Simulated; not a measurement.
# How the conductance of NbN/AlN/NbN changes with thickness, part 3 of 3

Wanted: T(E), the conductance and its decay constant for NbN/AlN/NbN. Both electrodes are NbN rock salt(111); the barrier is AlN wurtzite(0001) (whole bilayers). In the first transport cell, after relaxation, the nearest pair of electrode and barrier is Nb–N at 2.12 Å, along the normal, at the lower face and Nb–N at 2.92 Å, along the normal, at the upper one. All share a net of side 3.125 Å, which strains the lower electrode by +0.0 % and the barrier by -0.2 %, against typed lattice constants near PBE's. The first steps treat the bulk electrodes alone.

PBE DFT, plane waves, PAW files (the session's first sound run).

So far, transmission at the Fermi level (a spin, zone mean): step 4 (the open system: T(E)) 0.00127; step 5 (conductance, atomic planes in the barrier 4, gap between the electrodes 7.52 Å) 0.0678; step 6 (conductance on a fine mesh, 38 atoms) 8.9e-4. Also channels of the lower lead: step 4 1.85; step 6 1.82.

### Step 9. Side by side

Times are for 4 threads of Arm Neoverse V1, shared host. The series side by side:

```csv
no.,gap between the electrodes (Å),junction conductance (S/m²),resistance-area product beyond the leads (Ω um²),time,memory (GiB)
1,7.52,6.42e13,0.01498,3.3 min,2.6
2,12.52,8.16e11,1.224,3.9 min,2.9
3,17.53,3.03e10,33.03,4.7 min,3.3
4,22.53,4.69e8,2134,5.8 min,3.6
```

The runs together. The transmission, zone mean by energy, zero at the Fermi level:

```csv
energy (eV),7.52,12.52,17.53,22.53
-0.260,0.0561,8.1e-4,1.1e-5,1.9e-7
-0.223,0.0581,8.3e-4,1.2e-5,1.9e-7
-0.185,0.0654,8.4e-4,1.3e-5,2.1e-7
-0.147,0.0656,8.5e-4,1.6e-5,2.5e-7
-0.110,0.0676,7.7e-4,1.9e-5,3.0e-7
-0.072,0.0683,8.9e-4,2.1e-5,3.1e-7
-0.035,0.0696,8.7e-4,2.2e-5,3.4e-7
0.003,0.0678,8.9e-4,3.1e-5,5.0e-7
0.040,0.0733,8.4e-4,4.4e-5,6.8e-7
0.077,0.0760,8.4e-4,5.0e-5,7.0e-7
0.115,0.0681,0.00117,8.8e-5,1.3e-6
0.152,0.0612,0.00121,1.1e-4,1.4e-6
0.190,0.0583,7.3e-4,5.0e-5,7.4e-7
0.228,0.0649,6.6e-4,3.7e-5,5.5e-7
0.265,0.0627,5.8e-4,3.0e-5,4.7e-7
```

### Step 10. Decay with thickness

This step: Fit of the logarithm of the conductance against the barrier's thickness, from PBE DFT, plane waves, PAW files.

No new run: the logarithm is fitted against the thickness.

This step gave:

| Quantity | Value |
| --- | --- |
| decay constant of the conductance | 0.77 Å⁻¹ |
| r.m.s. misfit of ln G | 0.22 |

From the end points alone, β = ln(6.42e+13 / 4.69e+08) / 15.01 Å = 11.83 / 15.01 Å = 0.79 Å⁻¹. One end point carries an error estimate of 47 %; a factor of 1.5 on it would move β by 0.03 Å⁻¹.

### Step 11. A check of the settings, 38 atoms: output.transmission.temperature = 77.0

This step: PBE DFT, plane waves, PAW files; ballistic transmission by layer matching between semi-infinite leads; changed: output.transmission.temperature = 77.0.

System of this step: NbN/AlN/NbN. The cell holds 38 atoms: 16 Nb, 18 N and 4 Al. Its edges and angles: a = 3.125 Å, b = 3.125 Å, c = 62.252 Å, α = 90.0°, β = 90.0°, γ = 120.0°. Regions: left electrode, 15 atoms (8 Nb and 7 N); barrier, 8 atoms (4 N and 4 Al); right electrode, 15 atoms (8 Nb and 7 N). Vacuum lies along c.

It is meant to test how the leads' temperature enters. Where the input is shown as a difference, that is against the step before, not the twin.

File input.yaml:

```yaml
crystal:
  lattice:
    - [3.125, 0.0, 0.0]
    - [-1.5625, 2.7063293868, 0.0]
    - [0.0, 0.0, 62.2519120014]
  atoms:
    - { symbol: Nb, position: [0.33333333, 0.66666667, 0.1124463454] }
    - { symbol: "N", position: [0.66666667, 0.33333333, 0.1329519643] }
    - { symbol: Nb, position: [0.0, 0.0, 0.1534575833] }
    - { symbol: "N", position: [0.33333333, 0.66666667, 0.1739632022] }
    - { symbol: Nb, position: [0.66666667, 0.33333333, 0.1944688211] }
    - { symbol: "N", position: [0.0, 0.0, 0.21497444] }
    - { symbol: Nb, position: [0.33333333, 0.66666667, 0.2354800589] }
    - { symbol: "N", position: [0.66666667, 0.33333333, 0.2559856778] }
    - { symbol: Nb, position: [0.0, 0.0, 0.2764912968] }
    - { symbol: "N", position: [0.33333333, 0.66666667, 0.2969969157] }
    - { symbol: Nb, position: [0.66666667, 0.33333333, 0.3175025346] }
    - { symbol: "N", position: [0.0, 0.0, 0.3380081535] }
    - { symbol: Nb, position: [0.33333333, 0.66666667, 0.3585137724] }
    - { symbol: "N", position: [0.66666667, 0.33333333, 0.3790193914] }
    - { symbol: Nb, position: [0.0, 0.0, 0.3997396223] }
    - { symbol: "N", position: [0.0, 0.0, 0.433803115] }
    - { symbol: Al, position: [0.33333333, 0.66666667, 0.4424141092] }
    - { symbol: "N", position: [0.33333333, 0.66666667, 0.4735108549] }
    - { symbol: Al, position: [0.0, 0.0, 0.482669852] }
    - { symbol: "N", position: [0.0, 0.0, 0.5137123972] }
    - { symbol: Al, position: [0.33333333, 0.66666667, 0.5228955325] }
    - { symbol: "N", position: [0.33333333, 0.66666667, 0.5539036979] }
    - { symbol: Al, position: [0.0, 0.0, 0.5636254364] }
    - { symbol: Nb, position: [0.33333333, 0.66666667, 0.6008661718] }
    - { symbol: "N", position: [0.66666667, 0.33333333, 0.6209806086] }
    - { symbol: Nb, position: [0.0, 0.0, 0.6414862276] }
    - { symbol: "N", position: [0.33333333, 0.66666667, 0.6619918465] }
    - { symbol: Nb, position: [0.66666667, 0.33333333, 0.6824974654] }
    - { symbol: "N", position: [0.0, 0.0, 0.7030030843] }
    - { symbol: Nb, position: [0.33333333, 0.66666667, 0.7235087032] }
    - { symbol: "N", position: [0.66666667, 0.33333333, 0.7440143222] }
    - { symbol: Nb, position: [0.0, 0.0, 0.7645199411] }
    - { symbol: "N", position: [0.33333333, 0.66666667, 0.78502556] }
    - { symbol: Nb, position: [0.66666667, 0.33333333, 0.8055311789] }
    - { symbol: "N", position: [0.0, 0.0, 0.8260367978] }
    - { symbol: Nb, position: [0.33333333, 0.66666667, 0.8465424167] }
    - { symbol: "N", position: [0.66666667, 0.33333333, 0.8670480357] }
    - { symbol: Nb, position: [0.0, 0.0, 0.8875536546] }
kpoints:
  mp_grid: { grid: [12, 12, 1] }
scf:
  occupations: { method: fermi_dirac, width: 0.1 }
  max_iter: 150
hamiltonian:
  xc: pbe
output:
  transmission:
    kmesh: [12, 12]
    e_range: [-2.5, 2.5]
    de: 0.1
    leads: [[6, 8], [30, 32]]
    temperature: 77.0
  dos: { projected: true, e_range: [-6, 5], de: 0.05 }
  write_potential: true
  write_density: true
  volumetric_format: npy
```

Launch:

```sh
> dft run input.yaml --threads 4 --pin off --max-ram 12288MiB --backend cpu --events-out ev --progress --plain --runs-dir out
```

Run time: 2.9 min. Hardware: 4 threads of Arm Neoverse V1, shared host; peak memory 3.4 GiB.

This step gave:

```yaml
free_energy: -81933.0517 eV
fermi_energy: 13.42 eV
transmission_at_the_fermi_level_a_spin_zone_mean: 0.001268
channels_of_the_lower_lead: 1.847
channels_of_the_upper_lead: 1.764
potential_step_in_the_lower_lead: 17.3 meV
potential_step_in_the_upper_lead: 15.6 meV
```

One spin. Transmission, zone mean against energy, zero at the Fermi level:

energy (eV), transmission, zone mean and a bar:
```
    -2.50    0.00188 ######
    -2.40    0.00146 ####
    -2.20    0.00317 ###########
    -2.10    0.00651 #######################
    -2.00    0.00843 ##############################
    -1.80    0.00215 #######
    -1.70    0.00106 ###
    -1.60    0.00047 #
    -1.40    0.00051 #
    -1.30    0.00046 #
    -1.10    0.00044 
    -1.00    0.00057 #
    -0.90    0.00047 #
    -0.70    0.00048 #
    -0.60    0.00071 #
    -0.50    0.00071 #
    -0.30    0.00083 ##
    -0.20    0.00070 #
    -0.10    0.00070 #
     0.00    0.00127 ####
     0.10    0.00086 ##
     0.20    0.00072 #
     0.30    0.00055 #
     0.50    0.00046 #
     0.60    0.00044 
     0.70    0.00042 
     0.90    0.00032 
     1.00    0.00036 
     1.10    0.00040 
     1.30    0.00051 #
     1.40    0.00080 ##
     1.60    0.00072 #
     1.70    0.00057 #
     1.80    0.00148 ####
     2.00    0.00069 #
     2.10    0.00053 #
     2.20    0.00047 #
     2.40    0.00044 
     2.50    0.00039
```

One spin. Table of open channels, zone mean by energy, zero at the Fermi level:

```csv
energy (eV),lower lead,upper lead
-2.50,0.729,0.729
-2.40,0.729,0.729
-2.20,0.938,0.854
-2.10,0.938,0.938
-2.00,0.938,0.938
-1.80,1.04,1.04
-1.70,1.25,1.25
-1.60,1.21,1.21
-1.40,1.33,1.33
-1.30,1.33,1.33
-1.10,1.33,1.33
-1.00,1.46,1.46
-0.90,1.54,1.46
-0.70,1.54,1.54
-0.60,1.67,1.67
-0.50,1.67,1.67
-0.30,1.88,1.88
-0.20,1.79,1.79
-0.10,1.97,1.97
0.00,1.85,1.76
0.10,1.93,1.93
0.20,1.93,1.93
0.30,1.89,1.89
0.50,1.97,2.06
0.60,2.06,2.06
0.70,2.18,2.10
0.90,2.35,2.35
1.00,2.31,2.31
1.10,2.43,2.43
1.30,2.56,2.64
1.40,2.51,2.51
1.60,2.77,2.69
1.70,2.60,2.65
1.80,2.52,2.52
2.00,2.24,2.24
2.10,2.03,2.03
2.20,1.87,1.95
2.40,1.70,1.70
2.50,1.62,1.62
```

Transmission over k1 and k2. At 0.0000 eV from the Fermi level.

Ten even steps from '0' (0.00 × 1e-3) to '9' (5.43 × 1e-3):
```
090000905225
900000009202
200211200222
900110110095
000101101000
090211211209
000010110100
959001101100
222200211200
920290000000
052250900009
009290009290
```
Columns: k1 (b1) from -0.5 to 0.417; rows upwards: k2 (b2) from -0.5 to 0.417.

Open channels of the lower lead over k1 and k2. At 0.0000 eV from the Fermi level.

Values, 12 rows by 12 columns:
```
1.00 1.00 2.00 1.00 1.00 2.00 1.00 1.00 1.00 2.00 2.00 1.00
1.00 2.00 1.00 2.00 1.00 2.00 1.00 2.00 1.00 2.00 0.00 2.00
2.00 1.00 2.00 3.00 3.00 3.00 3.00 2.00 1.00 2.00 2.00 2.00
1.00 1.00 1.00 3.00 3.00 3.00 3.00 3.00 1.00 1.00 1.00 1.00
1.00 2.00 2.00 3.00 3.00 4.00 4.00 3.00 3.00 2.00 2.00 1.00
1.00 1.00 1.00 3.00 3.00 4.00 5.00 4.00 3.00 3.00 1.00 1.00
1.00 1.00 2.00 2.00 3.00 3.00 4.00 4.00 3.00 3.00 2.00 2.00
1.00 1.00 1.00 1.00 1.00 3.00 3.00 3.00 3.00 3.00 1.00 1.00
2.00 2.00 2.00 2.00 1.00 2.00 3.00 3.00 3.00 3.00 2.00 1.00
1.00 2.00 0.00 2.00 1.00 2.00 1.00 2.00 1.00 2.00 1.00 2.00
1.00 1.00 2.00 2.00 1.00 1.00 1.00 2.00 1.00 1.00 2.00 1.00
1.00 1.00 1.00 2.00 1.00 1.00 1.00 1.00 1.00 2.00 1.00 1.00
```
Columns: k1 (b1) from -0.5 to 0.417; rows upwards: k2 (b2) from -0.5 to 0.417.

Projected DOS an atom over height of the atomic layer and energy from the Fermi level. Layers: Nb N Nb N Nb N Nb N Nb N Nb N Nb N Nb N Al N Al N Al N Al Nb N Nb N Nb N Nb N Nb N Nb N Nb N Nb; projections on atoms miss part of the total, and the computed bands can run out at the top of the range; a column is the mean of 3 neighbouring layers, the last of those left over.

Ten even steps from '_' (0.01 states/eV) to '@' (1.71 states/eV), each cell a mean:
```
**==**==**____::==**==**==
@@++%%++**____--++%%++@@**
##--**--++____--==**--****
++--==--==____----++--++++
++::==::==____::::==::====
==::--::==____::::--::----
++::--::==____::::--::--**
==..::..--____....::..::**
--..::..--____....::..::==
--..::..::________::....--
::..::..::____::......::::
..__..__..____++..........
..__..__....__::..____....
..______..==::::....__..__
________..%%--::__________
__________++==--__________
__________==--::__________
__..__..__--::::____..____
..::..::::--::--::..::::..
::--::----::..::--::--::--
====--====::..--==--==--++
**%%%%%%**::..::%%%%@@**##
```
Columns: height of the atomic layer (Å) from 8.28 to 54.6 (not evenly spaced); rows upwards: energy from the Fermi level (eV) from -6 to 2.2.

The temperature enters the conductance and not T(E) itself. This run's window or step doesn't suffice for the thermal average, so it gives no conductance.

### Step 12. A check of the settings, 34 atoms

This step: PBE DFT, plane waves, PAW files; ballistic transmission by layer matching between semi-infinite leads; changed: output.transmission.e_range = [-0.5, 0.5], output.transmission.de = 0.035.

System of this step: NbN/AlN/NbN. The cell holds 34 atoms: 16 Nb, 16 N and 2 Al. Its edges and angles: a = 3.125 Å, b = 3.125 Å, c = 57.247 Å, α = 90.0°, β = 90.0°, γ = 120.0°. Regions: left electrode, 15 atoms (8 Nb and 7 N); barrier, 4 atoms (2 N and 2 Al); right electrode, 15 atoms (8 Nb and 7 N). Vacuum lies along c.

This run repeats an earlier one, its twin (the conductance run, 4 atomic planes between the electrodes), with two settings changed (output.transmission.e_range, output.transmission.de; files written aside). It is meant to test what the energy window and step decide. Where the input is shown as a difference, that is against the step before, not the twin.

File input.yaml:

```yaml
crystal:
  lattice:
    - [3.125, 0.0, 0.0]
    - [-1.5625, 2.7063293868, 0.0]
    - [0.0, 0.0, 57.2473038177]
  atoms:
    - { symbol: Nb, position: [0.33333333, 0.66666667, 0.122276501] }
    - { symbol: "N", position: [0.66666667, 0.33333333, 0.1445747386] }
    - { symbol: Nb, position: [0.0, 0.0, 0.1668729762] }
    - { symbol: "N", position: [0.33333333, 0.66666667, 0.1891712139] }
    - { symbol: Nb, position: [0.66666667, 0.33333333, 0.2114694515] }
    - { symbol: "N", position: [0.0, 0.0, 0.2337676891] }
    - { symbol: Nb, position: [0.33333333, 0.66666667, 0.2560659268] }
    - { symbol: "N", position: [0.66666667, 0.33333333, 0.2783641644] }
    - { symbol: Nb, position: [0.0, 0.0, 0.300662402] }
    - { symbol: "N", position: [0.33333333, 0.66666667, 0.3229606397] }
    - { symbol: Nb, position: [0.66666667, 0.33333333, 0.3452588773] }
    - { symbol: "N", position: [0.0, 0.0, 0.3675571149] }
    - { symbol: Nb, position: [0.33333333, 0.66666667, 0.3898553526] }
    - { symbol: "N", position: [0.66666667, 0.33333333, 0.4121535902] }
    - { symbol: Nb, position: [0.0, 0.0, 0.4346852014] }
    - { symbol: "N", position: [0.0, 0.0, 0.4717265537] }
    - { symbol: Al, position: [0.33333333, 0.66666667, 0.4810903284] }
    - { symbol: "N", position: [0.33333333, 0.66666667, 0.5149055782] }
    - { symbol: Al, position: [0.0, 0.0, 0.5254771994] }
    - { symbol: Nb, position: [0.33333333, 0.66666667, 0.5659735517] }
    - { symbol: "N", position: [0.66666667, 0.33333333, 0.5878464098] }
    - { symbol: Nb, position: [0.0, 0.0, 0.6101446474] }
    - { symbol: "N", position: [0.33333333, 0.66666667, 0.6324428851] }
    - { symbol: Nb, position: [0.66666667, 0.33333333, 0.6547411227] }
    - { symbol: "N", position: [0.0, 0.0, 0.6770393603] }
    - { symbol: Nb, position: [0.33333333, 0.66666667, 0.699337598] }
    - { symbol: "N", position: [0.66666667, 0.33333333, 0.7216358356] }
    - { symbol: Nb, position: [0.0, 0.0, 0.7439340732] }
    - { symbol: "N", position: [0.33333333, 0.66666667, 0.7662323109] }
    - { symbol: Nb, position: [0.66666667, 0.33333333, 0.7885305485] }
    - { symbol: "N", position: [0.0, 0.0, 0.8108287861] }
    - { symbol: Nb, position: [0.33333333, 0.66666667, 0.8331270238] }
    - { symbol: "N", position: [0.66666667, 0.33333333, 0.8554252614] }
    - { symbol: Nb, position: [0.0, 0.0, 0.877723499] }
kpoints:
  mp_grid: { grid: [12, 12, 1] }
scf:
  occupations: { method: fermi_dirac, width: 0.1 }
  max_iter: 150
hamiltonian:
  xc: pbe
output:
  transmission:
    kmesh: [30, 30]
    e_range: [-0.5, 0.5]
    de: 0.035
    leads: [[6, 8], [26, 28]]
```

Run time: 4.2 min. Hardware: 4 threads; peak memory 2.6 GiB.

This step gave:

One spin. The transmission, zone mean by energy, zero at the Fermi level:

```csv
energy (eV),"transmission, zone mean"
-0.500,0.0513
-0.465,0.0498
-0.430,0.0539
-0.395,0.0557
-0.360,0.0550
-0.325,0.0590
-0.290,0.0621
-0.255,0.0561
-0.220,0.0584
-0.185,0.0654
-0.150,0.0656
-0.115,0.0656
-0.080,0.0687
-0.045,0.0684
-0.010,0.0699
0.025,0.0685
0.060,0.0769
0.095,0.0780
0.130,0.0694
0.165,0.0599
0.200,0.0583
0.235,0.0661
0.270,0.0634
0.305,0.0560
0.340,0.0575
0.375,0.0595
0.410,0.0614
0.445,0.0672
0.480,0.0622
```

One spin. The open channels, zone mean by energy, zero at the Fermi level:

```csv
energy (eV),lower lead,upper lead
-0.500,1.71,1.71
-0.465,1.74,1.71
-0.430,1.74,1.74
-0.395,1.75,1.75
-0.360,1.75,1.75
-0.325,1.77,1.77
-0.290,1.8,1.79
-0.255,1.8,1.8
-0.220,1.83,1.81
-0.185,1.83,1.83
-0.150,1.84,1.84
-0.115,1.88,1.87
-0.080,1.80,1.85
-0.045,1.77,1.78
-0.010,1.81,1.80
0.025,1.82,1.84
0.060,1.84,1.86
0.095,1.82,1.80
0.130,1.88,1.86
0.165,1.85,1.86
0.200,1.86,1.86
0.235,1.88,1.89
0.270,1.90,1.88
0.305,1.91,1.90
0.340,1.96,1.97
0.375,1.96,1.96
0.410,1.95,1.94
0.445,2.03,2.02
0.480,2.04,2.04
```

Transmission over k1 and k2. At -0.0100 eV from the Fermi level.

Values, 12 rows by 16 columns, each cell a mean:
```
0.079 0.158 0.100 0.135 0.022 0.080 0.114 0.138 0.076 0.087 0.090 0.036 0.056 0.043 0.041 0.074
0.123 0.112 0.069 0.079 0.084 0.037 0.108 0.067 0.080 0.127 0.080 0.046 0.017 0.010 0.019 0.040
0.107 0.077 0.092 0.121 0.096 0.062 0.058 0.089 0.107 0.109 0.113 0.071 0.068 0.027 0.025 0.066
0.123 0.010 0.041 0.071 0.066 0.043 0.024 0.033 0.060 0.071 0.055 0.012 0.055 0.103 0.023 0.036
0.124 0.123 0.104 0.073 0.041 0.019 0.011 0.016 0.013 0.022 0.045 0.074 0.120 0.114 0.128 0.084
0.047 0.124 0.062 0.114 0.077 0.028 0.013 0.025 0.024 0.015 0.023 0.070 0.106 0.078 0.129 0.046
0.050 0.128 0.097 0.082 0.101 0.054 0.019 0.017 0.023 0.020 0.012 0.037 0.077 0.082 0.094 0.140
0.091 0.092 0.072 0.143 0.062 0.051 0.046 0.031 0.015 0.012 0.014 0.034 0.053 0.064 0.078 0.119
0.075 0.034 0.033 0.068 0.033 0.022 0.094 0.092 0.076 0.044 0.041 0.069 0.090 0.089 0.044 0.025
0.091 0.041 0.010 0.032 0.054 0.128 0.133 0.071 0.098 0.094 0.060 0.074 0.110 0.072 0.108 0.138
0.092 0.044 0.023 0.028 0.030 0.028 0.114 0.132 0.094 0.108 0.082 0.018 0.088 0.097 0.093 0.138
0.018 0.102 0.063 0.080 0.067 0.074 0.111 0.022 0.050 0.144 0.116 0.078 0.074 0.134 0.162 0.039
```
Columns: k1 (b1) from -0.5 to 0.467; rows upwards: k2 (b2) from -0.5 to 0.467.

The conductance is 6.4e13 S/m² against 6.4e13 S/m² in the twin: no change within 1 %.

### Step 13. Summary of results

- 1/G at 7.52 Å gap: 0.0156 Ω um²
- 1/G at 22.5 Å gap: 2134 Ω um²
- decay constant β: 0.77 Å⁻¹

In words: A fit of ln G against d gives β = 0.77 Å⁻¹, and step by step the slopes are 0.87, 0.66 and 0.83 Å⁻¹. They differ by more than a fifth, so the fit is an average; how much of this is a real bend and how much error of the runs wasn't traced. At the Fermi level the layers of the barrier in the wide-window run (8 planes) hold from 0.0054 to 0.10 states an eV and atom. For band edges and narrow resonances between the energies solved the program's estimate reaches 1923 %, so such features can't be ruled out. The program's largest other error estimate on these conductances is 3066 %, from the leads' potential steps, in the run that gave 8.2e11 S/m², so that value may be off by a large factor, and what is derived from it shares the doubt. No spin-orbit coupling, phonons, disorder or image charges enter; the interfaces are ordered, one cell wide and lattice-matched by strain. Semilocal gaps are too small, which can bring a band edge of the barrier nearer to the Fermi level than it is.

[Logs are printed without paths, hosts, clocks, repeated set-up lines and the standing remarks that a program may print on its own settings, such as how far it seeks lower states.]

[Hosts, paths, dates, database ids (printed as entryN), source tags and the programs' standing remarks are cut or masked in the printed files.]
